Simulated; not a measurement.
**A low-energy model for MnCl2 (1T sheet): bands, U and J**

How strongly is the local Coulomb interaction screened in MnCl2 (1T sheet)?

Main program and level: unnamed code; non-magnetic LDA, then constrained RPA, plane waves, PAW.

Report form: the programs' logs are mostly left out.

## 1. Set-up

The cell holds 3 atoms: 1 Mn and 2 Cl. Its edges and angles: a = 3.245 Å, b = 3.245 Å, c = 29.876 Å, α = 90.0°, β = 90.0°, γ = 120.0°. Vacuum lies along c.

The structure was relaxed with LDA. The structure was generated from a model, not taken from a measurement. At the settings of the band run the largest force is still 0.05 eV/Å. The runs that relaxed it are not among those shown. The program's search for lower electronic states was switched off, so nothing shows that the state found is the lowest. The default PAW set here is soft_2. Its files were made with PBE. The Coulomb interaction is cut off across the vacuum.

## 2. LDA bands and orbital weights

This step: DFT, LDA, plane waves, PAW.

Contents of input.yaml:

```yaml
crystal:
  lattice:
    - [0.0, 2.29430317, 2.29430317]
    - [2.29430317, -2.29430317, 0.0]
    - [17.24906183, 17.24906183, -17.24906183]
  atoms:
    - { symbol: Mn, position: [0.0, 0.0, 0.3186163725] }
    - { symbol: Cl, position: [0.3333333333, 0.6666666667, 0.3613355455] }
    - { symbol: Cl, position: [0.6666666667, 0.3333333333, 0.2758971995] }
  periodic: [true, true, false]
kpoints:
  mp_grid: { grid: [12, 12, 1] }
  band_path:
    path:
      - [0.0, 0.0, 0.0]
      - [0.5, 0.0, 0.0]
      - [0.33333333, 0.33333333, 0.0]
      - [0.0, 0.0, 0.0]
    npoints: 10
hamiltonian:
  xc: lda
scf:
  occupations: { method: gaussian, width: 0.08 }
  n_extra_bands: 19
  max_iter: 150
  lower_state_search: "off"
output:
  eigenvalues: true
  forces: true
  stress: true
  fatbands: true
  write_density: true
  write_potential: true
  elf: true
  volumetric_format: npy
```

Command:

```
> dft run input.yaml --threads 4 --pin off --max-ram 14745MiB --backend cpu --events-out ev --progress --plain --runs-dir out
```

It took 7.3 s on 4 threads of Arm Neoverse V1, shared host; peak memory 0.62 GiB.

The electronic bands at the labelled points (eV, zero at the Fermi level):

| point | band 12 | band 13 | band 14 | band 15 | band 16 | band 17 | band 18 | band 19 |
| --- | --- | --- | --- | --- | --- | --- | --- | --- |
| Γ | -3.31 | -0.99 | -0.99 | -0.50 | 1.32 | 1.32 | 3.67 | 4.14 |
| halfway | -4.05 | -1.11 | -0.24 | -0.06 | 0.82 | 1.13 | 4.88 | 5.18 |
| M | -4.75 | -1.40 | -0.07 | 0.06 | 1.32 | 1.67 | 4.93 | 5.15 |
| halfway | -5.07 | -0.91 | -0.06 | -0.02 | 0.99 | 1.50 | 5.68 | 6.18 |
| K | -5.17 | -0.57 | -0.05 | -0.05 | 1.07 | 1.07 | 6.36 | 7.24 |
| halfway | -4.10 | -0.73 | -0.47 | 0.05 | 0.76 | 1.10 | 5.38 | 5.40 |
| Γ | -3.31 | -0.99 | -0.99 | -0.50 | 1.32 | 1.32 | 3.67 | 4.14 |

Of the projections kept (Mn 3d, Cl 3p), the largest for each band there; the rest of the weight can lie on other orbitals:

| point | band 12 | band 13 | band 14 | band 15 | band 16 | band 17 | band 18 | band 19 |
| --- | --- | --- | --- | --- | --- | --- | --- | --- |
| Γ | Cl 3p 0.99 | Mn 3d 0.97 | Mn 3d 0.97 | Mn 3d 0.84 | Mn 3d 0.61 | Mn 3d 0.61 | Cl 3p 0.03 | - |
| M | Cl 3p 0.98 | Mn 3d 0.87 | Mn 3d 0.99 | Mn 3d 0.93 | Mn 3d 0.66 | Mn 3d 0.70 | Cl 3p 0.09 | Cl 3p 0.01 |
| K | Cl 3p 0.80 | Mn 3d 0.95 | Mn 3d 0.89 | Mn 3d 0.89 | Mn 3d 0.71 | Mn 3d 0.71 | Cl 3p 0.09 | Mn 3d 0.03 |
| Γ | Cl 3p 0.99 | Mn 3d 0.97 | Mn 3d 0.97 | Mn 3d 0.84 | Mn 3d 0.61 | Mn 3d 0.61 | Cl 3p 0.03 | - |

Valence density in the ca plane at fractional y = 0.000, with atoms of Mn within 0.2 Å of it. It is the smooth field of the valence electrons, not physical close to the nuclei.

Values in e/Å³, 5 rows by 16 columns, each cell a mean:
```
 0  0  0  0  0  0  0  0  6  3  0  0  0  0  0  0
 0  0  0  0  0  0  0  0  0  0  0  0  0  0  0  0
 0  0  0  0  0  0  0  1  0  0  0  0  0  0  0  0
 0  0  0  0  0  0  0  0  1  1  0  0  0  0  0  0
 0  0  0  0  0  0  0  0 10  5  0  0  0  0  0  0
```
Columns run along c (16.0 Å, from fractional 0.03 to 0.57 of the cell), rows up along a (3.2 Å). Atoms in or near the plane, at fractional coordinates: Mn at (0.32, 0.00).

ELF in the ca plane at fractional y = 0.000, with atoms of Mn within 0.2 Å of it. It is the smooth field of the valence electrons, not physical close to the nuclei.

Ten even steps from '0' (0.00) to '9' (0.86), each cell a mean:
```
00000000000000000000124796311000000000000000
00000000000000000023431342233210000000000000
00000000000000001357774112577642100000000000
00000000000000002578886213788864100000000000
00000000000000002468885213688763100000000000
00000000000000000235652221356531000000000000
00000000000000000001222564222100000000000000
00000000000000000000125998421000000000000000
```
Columns run along c (16.0 Å, from fractional 0.03 to 0.57 of the cell), rows up along a (3.2 Å). Atoms in or near the plane, at fractional coordinates: Mn at (0.32, 0.00).

## 3. Constrained RPA: Mn t2g, bands v3 to v1, 6×6×1 mesh, medium accuracy

Constrained RPA screens the interaction with every transition except those inside the target bands, which a later many-body model would treat itself.

This step: constrained RPA on LDA, plane waves, PAW.

input.yaml, the sections that differ from step 2:

```yaml
kpoints:
  mp_grid: { grid: [12, 12, 1] }
output:
  crpa:
    kmesh: [6, 6, 1]
    target_bands: [v3, v1]
    projections: [{ species: Mn, l: d, shell: 3, orbitals: [dxz, dyz, dxy] }]
  local_orbitals:
    kmesh: [12, 12, 1]
    orbitals: [{ species: Mn, l: d, shell: 3, orbitals: [dxz, dyz, dxy] }]
    window: { bands: [v3, v1] }
    seedname: lo
# crystal, hamiltonian, scf: as in step 2
```

Wall time 1.7 min (4 threads); peak memory 1.5 GiB; 6.5 min of CPU time.

Numbers from this step:

```yaml
u: 2.961 eV
u_prime_inter_orbital: 2.096 eV
j: 0.4072 eV
bare_v: 17.36 eV
bare_j: 0.6067 eV
stated_bound_on_u: 0.004701 eV
u_over_bare_v: 0.1706
electrons_in_the_window: 5.000
head_of_the_constrained_inverse_dielectric_matrix: 0.5566
least_eigenvalue_of_the_projection_s_overlap: 0.8042
target_functions: 3
bands_in_the_sums: 30
r_m_s_miss_of_the_model_bands: 4.16e-4 eV
width_of_the_target_bands: 1.466 eV
weight_of_the_projected_orbitals_in_the_window: 0.9044
```

On the Mn t2g shell, screening brings the on-site interaction from 17.4 eV down to U = 2.96 eV.

Kanamori averages over each shell's functions. Crpa shells, by row:

| site | element | shell | orbitals | U (eV) | U' (eV) | J (eV) | bare V (eV) | bare V' (eV) | bare J (eV) | bound on U (eV) |
| --- | --- | --- | --- | --- | --- | --- | --- | --- | --- | --- |
| 1 | Mn | 3D | 3 | 2.961 | 2.096 | 0.4072 | 17.36 | 16.11 | 0.6067 | 0.004701 |

Density-density elements U_iijj, eV. U matrix, by row:

| orbital | Mn1 dxz | Mn1 dyz | Mn1 dxy |
| --- | --- | --- | --- |
| Mn1 dxz | 2.961 | 2.096 | 2.096 |
| Mn1 dyz | 2.096 | 2.961 | 2.096 |
| Mn1 dxy | 2.096 | 2.096 | 2.961 |

Exchange elements U_ijji, eV. J matrix, by row:

| orbital | Mn1 dxz | Mn1 dyz | Mn1 dxy |
| --- | --- | --- | --- |
| Mn1 dxz | - | 0.407 | 0.407 |
| Mn1 dyz | 0.407 | - | 0.407 |
| Mn1 dxy | 0.407 | 0.407 | - |

Projected local orbitals of the target window. The electronic bands at the labelled points (eV, zero at the Fermi level; # counts the bands kept):

| point | #1 | #2 | #3 |
| --- | --- | --- | --- |
| Γ | -0.99 | -0.99 | -0.50 |
| halfway | -1.11 | -0.24 | -0.06 |
| M | -1.40 | -0.07 | 0.06 |
| halfway | -0.91 | -0.06 | -0.02 |
| K | -0.57 | -0.05 | -0.05 |
| halfway | -0.73 | -0.47 | 0.05 |
| Γ | -0.99 | -0.99 | -0.50 |

The same for Kohn-Sham, solved directly:

| point | #1 | #2 | #3 |
| --- | --- | --- | --- |
| Γ | -0.99 | -0.99 | -0.50 |
| M | -1.40 | -0.07 | 0.06 |
| K | -0.57 | -0.05 | -0.05 |
| Γ | -0.99 | -0.99 | -0.50 |

Onsite levels, by row:

| orbital | level less Fermi level (eV) |
| --- | --- |
| Mn1 dxz | -0.4186 |
| Mn1 dyz | -0.4186 |
| Mn1 dxy | -0.4186 |

Largest distinct elements between sites. Hoppings, by row:

| from | to | cell | distance (Å) | t (eV) |
| --- | --- | --- | --- | --- |
| Mn1 dxz | Mn1 dxz | 1 1 0 | 3.245 | -0.2602 |
| Mn1 dyz | Mn1 dyz | 1 1 0 | 3.245 | 0.07 |
| Mn1 dyz | Mn1 dxy | -1 -1 0 | 3.245 | -0.0692 |
| Mn1 dxz | Mn1 dxz | 2 2 0 | 6.489 | -0.0666 |
| Mn1 dxz | Mn1 dyz | -2 -1 0 | 5.62 | -0.0196 |
| Mn1 dxz | Mn1 dxy | 0 -1 0 | 3.245 | -0.0143 |
| Mn1 dxz | Mn1 dxz | 3 3 0 | 9.734 | -0.009 |
| Mn1 dyz | Mn1 dxz | 2 2 0 | 6.489 | 0.0062 |
| Mn1 dxy | Mn1 dxz | 3 2 0 | 8.584 | -0.0059 |
| Mn1 dxy | Mn1 dxy | 0 4 0 | 12.98 | -0.0048 |
| Mn1 dxy | Mn1 dyz | -2 -2 0 | 6.489 | 0.0044 |
| Mn1 dxy | Mn1 dxy | 1 -1 0 | 5.62 | 0.0033 |

## 4. Constrained RPA: Mn d, bands v3 to c2, 6×6×1 mesh, medium accuracy

input.yaml, the sections that differ from step 3:

```yaml
output:
  crpa:
    kmesh: [6, 6, 1]
    target_bands: [v3, c2]
    projections: [{ species: Mn, l: d, shell: 3 }]
  local_orbitals:
    kmesh: [12, 12, 1]
    orbitals: [{ species: Mn, l: d, shell: 3 }]
    window: { bands: [v3, c2] }
    seedname: lo
# crystal, kpoints, hamiltonian, scf: as in step 3
```

Run time: 3.1 min. Hardware: 4 threads; peak memory 1.6 GiB.

Numbers from this step:

```yaml
u: 4.918 eV
u_prime_inter_orbital: 4.015 eV
j: 0.4434 eV
bare_v: 17.41 eV
bare_j: 0.5608 eV
stated_bound_on_u: 0.01182 eV
u_over_bare_v: 0.2825
electrons_in_the_window: 5.000
head_of_the_constrained_inverse_dielectric_matrix: 0.7164
least_eigenvalue_of_the_projection_s_overlap: 0.6096
target_functions: 5
bands_in_the_sums: 34
r_m_s_miss_of_the_model_bands: 2.81e-4 eV
width_of_the_target_bands: 3.068 eV
weight_of_the_projected_orbitals_in_the_window: 0.8139
```

On the Mn d shell, screening brings the on-site interaction from 17.4 eV down to U = 4.92 eV.

Kanamori averages over each shell's functions. Crpa shells, by row:

| site | element | shell | orbitals | U (eV) | U' (eV) | J (eV) | bare V (eV) | bare V' (eV) | bare J (eV) | bound on U (eV) |
| --- | --- | --- | --- | --- | --- | --- | --- | --- | --- | --- |
| 1 | Mn | 3D | 5 | 4.918 | 4.015 | 0.4434 | 17.41 | 16.2 | 0.5608 | 0.01182 |

Density-density elements U_iijj, eV. U matrix, by row:

| orbital | Mn1 dz2 | Mn1 dxz | Mn1 dyz | Mn1 dx2-y2 | Mn1 dxy |
| --- | --- | --- | --- | --- | --- |
| Mn1 dz2 | 4.583 | 4.13 | 4.129 | 3.625 | 3.797 |
| Mn1 dxz | 4.13 | 5.141 | 4.137 | 3.908 | 4.137 |
| Mn1 dyz | 4.129 | 4.137 | 5.141 | 3.908 | 4.137 |
| Mn1 dx2-y2 | 3.625 | 3.908 | 3.908 | 4.583 | 4.24 |
| Mn1 dxy | 3.797 | 4.137 | 4.137 | 4.24 | 5.141 |

Exchange elements U_ijji, eV. J matrix, by row:

| orbital | Mn1 dz2 | Mn1 dxz | Mn1 dyz | Mn1 dx2-y2 | Mn1 dxy |
| --- | --- | --- | --- | --- | --- |
| Mn1 dz2 | - | 0.349 | 0.349 | 0.479 | 0.518 |
| Mn1 dxz | 0.349 | - | 0.507 | 0.462 | 0.507 |
| Mn1 dyz | 0.349 | 0.507 | - | 0.462 | 0.507 |
| Mn1 dx2-y2 | 0.479 | 0.462 | 0.462 | - | 0.293 |
| Mn1 dxy | 0.518 | 0.507 | 0.507 | 0.293 | - |

Projected local orbitals of the target window. The electronic bands at the labelled points (eV, zero at the Fermi level; # counts the bands kept):

| point | #1 | #2 | #3 | #4 | #5 |
| --- | --- | --- | --- | --- | --- |
| Γ | -0.99 | -0.99 | -0.50 | 1.32 | 1.32 |
| halfway | -1.11 | -0.24 | -0.06 | 0.82 | 1.13 |
| M | -1.40 | -0.07 | 0.06 | 1.32 | 1.67 |
| halfway | -0.91 | -0.06 | -0.02 | 0.99 | 1.50 |
| K | -0.57 | -0.05 | -0.05 | 1.07 | 1.07 |
| halfway | -0.73 | -0.47 | 0.05 | 0.76 | 1.10 |
| Γ | -0.99 | -0.99 | -0.50 | 1.32 | 1.32 |

The same for Kohn-Sham, solved directly:

| point | #1 | #2 | #3 | #4 | #5 |
| --- | --- | --- | --- | --- | --- |
| Γ | -0.99 | -0.99 | -0.50 | 1.32 | 1.32 |
| M | -1.40 | -0.07 | 0.06 | 1.32 | 1.67 |
| K | -0.57 | -0.05 | -0.05 | 1.07 | 1.07 |
| Γ | -0.99 | -0.99 | -0.50 | 1.32 | 1.32 |

Onsite levels, by row:

| orbital | level less Fermi level (eV) |
| --- | --- |
| Mn1 dz2 | 1.054 |
| Mn1 dxz | -0.3637 |
| Mn1 dyz | -0.3637 |
| Mn1 dx2-y2 | 1.054 |
| Mn1 dxy | -0.3637 |

Largest distinct elements between sites. Hoppings, by row:

| from | to | cell | distance (Å) | t (eV) |
| --- | --- | --- | --- | --- |
| Mn1 dxy | Mn1 dxy | 0 -1 0 | 3.245 | -0.2617 |
| Mn1 dz2 | Mn1 dxy | 0 1 0 | 3.245 | 0.1968 |
| Mn1 dx2-y2 | Mn1 dyz | 1 0 0 | 3.245 | -0.1704 |
| Mn1 dx2-y2 | Mn1 dx2-y2 | 0 2 0 | 6.489 | 0.1044 |
| Mn1 dz2 | Mn1 dxz | 1 1 0 | 3.245 | 0.0984 |
| Mn1 dx2-y2 | Mn1 dx2-y2 | 0 -1 0 | 3.245 | -0.0935 |
| Mn1 dyz | Mn1 dyz | 0 -1 0 | 3.245 | 0.0739 |
| Mn1 dz2 | Mn1 dz2 | -2 -2 0 | 6.489 | 0.0684 |
| Mn1 dz2 | Mn1 dz2 | 1 1 0 | 3.245 | -0.0647 |
| Mn1 dz2 | Mn1 dx2-y2 | 2 0 0 | 6.489 | 0.0624 |
| Mn1 dyz | Mn1 dxy | 1 1 0 | 3.245 | -0.0519 |
| Mn1 dx2-y2 | Mn1 dz2 | -1 -1 0 | 3.245 | 0.0498 |

## 5. Constrained RPA: Mn t2g + anion p, bands v9 to v1, 6×6×1 mesh, medium accuracy

input.yaml, the sections that differ from step 4:

```yaml
output:
  crpa:
    kmesh: [6, 6, 1]
    target_bands: [v9, v1]
    projections:
      - { species: Mn, l: d, shell: 3, orbitals: [dxz, dyz, dxy] }
      - { species: Cl, l: p, shell: 3 }
  local_orbitals:
    kmesh: [12, 12, 1]
    orbitals:
      - { species: Mn, l: d, shell: 3, orbitals: [dxz, dyz, dxy] }
      - { species: Cl, l: p, shell: 3 }
    window: { bands: [v9, v1] }
    seedname: lo
# crystal, kpoints, hamiltonian, scf: as in step 4
```

Elapsed: 7 min, on 4 threads; peak memory 1.7 GiB; 27 min of CPU time.

This step gave:

- U: 3.237 eV
- U prime (inter-orbital): 2.269 eV
- J: 0.4581 eV
- bare V: 19.00 eV
- bare J: 0.6781 eV
- stated bound on U: 0.005001 eV
- U over bare V: 0.1704
- electrons in the window: 17.00
- head of the constrained inverse dielectric matrix: 0.5603
- least eigenvalue of the projection's overlap: 0.5549
- target functions: 9
- bands in the sums: 30
- r.m.s. miss of the model bands: 1.83e-4 eV
- width of the target bands: 8.224 eV
- weight of the projected orbitals in the window: 0.9657

On the Mn t2g shell, screening brings the on-site interaction from 19.0 eV down to U = 3.24 eV.

Kanamori averages over each shell's functions. Crpa shells, by row:

| site | element | shell | orbitals | U (eV) | U' (eV) | J (eV) | bare V (eV) | bare V' (eV) | bare J (eV) | bound on U (eV) |
| --- | --- | --- | --- | --- | --- | --- | --- | --- | --- | --- |
| 1 | Mn | 3D | 3 | 3.237 | 2.269 | 0.4581 | 19 | 17.62 | 0.6781 | 0.005001 |
| 2 | Cl | 3P | 3 | 4.38 | 3.379 | 0.4384 | 13.44 | 11.79 | 0.6818 | 0.007624 |
| 3 | Cl | 3P | 3 | 4.38 | 3.379 | 0.4384 | 13.44 | 11.79 | 0.6818 | 0.007624 |

Projected local orbitals of the target window. Electronic bands along the path, in eV, zero at the Fermi level; # counts the bands kept:

| point | #6 | #7 | #8 | #9 |
| --- | --- | --- | --- | --- |
| Γ | -3.31 | -0.99 | -0.99 | -0.50 |
| halfway | -4.05 | -1.11 | -0.24 | -0.06 |
| M | -4.75 | -1.40 | -0.07 | 0.06 |
| halfway | -5.07 | -0.91 | -0.06 | -0.02 |
| K | -5.17 | -0.57 | -0.05 | -0.05 |
| halfway | -4.10 | -0.73 | -0.47 | 0.05 |
| Γ | -3.31 | -0.99 | -0.99 | -0.50 |

The same for Kohn-Sham, solved directly:

| point | #6 | #7 | #8 | #9 |
| --- | --- | --- | --- | --- |
| Γ | -3.31 | -0.99 | -0.99 | -0.50 |
| M | -4.75 | -1.40 | -0.07 | 0.06 |
| K | -5.17 | -0.57 | -0.05 | -0.05 |
| Γ | -3.31 | -0.99 | -0.99 | -0.50 |

## 6. Constrained RPA: Mn d + anion p, bands v9 to c2, 6×6×1 mesh, medium accuracy

input.yaml, the sections that differ from step 5:

```yaml
output:
  crpa:
    kmesh: [6, 6, 1]
    target_bands: [v9, c2]
    projections: [{ species: Mn, l: d, shell: 3 }, { species: Cl, l: p, shell: 3 }]
  local_orbitals:
    kmesh: [12, 12, 1]
    orbitals: [{ species: Mn, l: d, shell: 3 }, { species: Cl, l: p, shell: 3 }]
    window: { bands: [v9, c2] }
    seedname: lo
# crystal, kpoints, hamiltonian, scf: as in step 5
```

The job ended after 9.8 min (4 threads; peak memory 1.9 GiB).

Numbers from this step:

* U: 7.945 eV
* U prime (inter-orbital): 6.806 eV
* J: 0.5675 eV
* bare V: 20.55 eV
* bare J: 0.6956 eV
* stated bound on U: 0.02277 eV
* U over bare V: 0.3866
* electrons in the window: 17
* head of the constrained inverse dielectric matrix: 0.8054
* least eigenvalue of the projection's overlap: 0.8122
* target functions: 11
* bands in the sums: 34
* r.m.s. miss of the model bands: 7.58e-5 eV
* width of the target bands: 9.827 eV
* weight of the projected orbitals in the window: 0.9627

On the Mn d shell, screening brings the on-site interaction from 20.6 eV down to U = 7.95 eV.

(Part 1 of 2 ends here.)

[Paths, hosts, dates, memory and timing lines, banners, echoed tables and standing remarks are left out of the program output.]

[Logs are printed without paths, hosts, clocks, repeated set-up lines and the standing remarks that a program may print on its own settings, such as how far it seeks lower states.]

[Runs of the session that timed out or met a known fault of the program may be left out.]

[Hosts, paths, dates, database ids (printed as entryN), source tags and the programs' standing remarks are cut or masked in the printed files.]
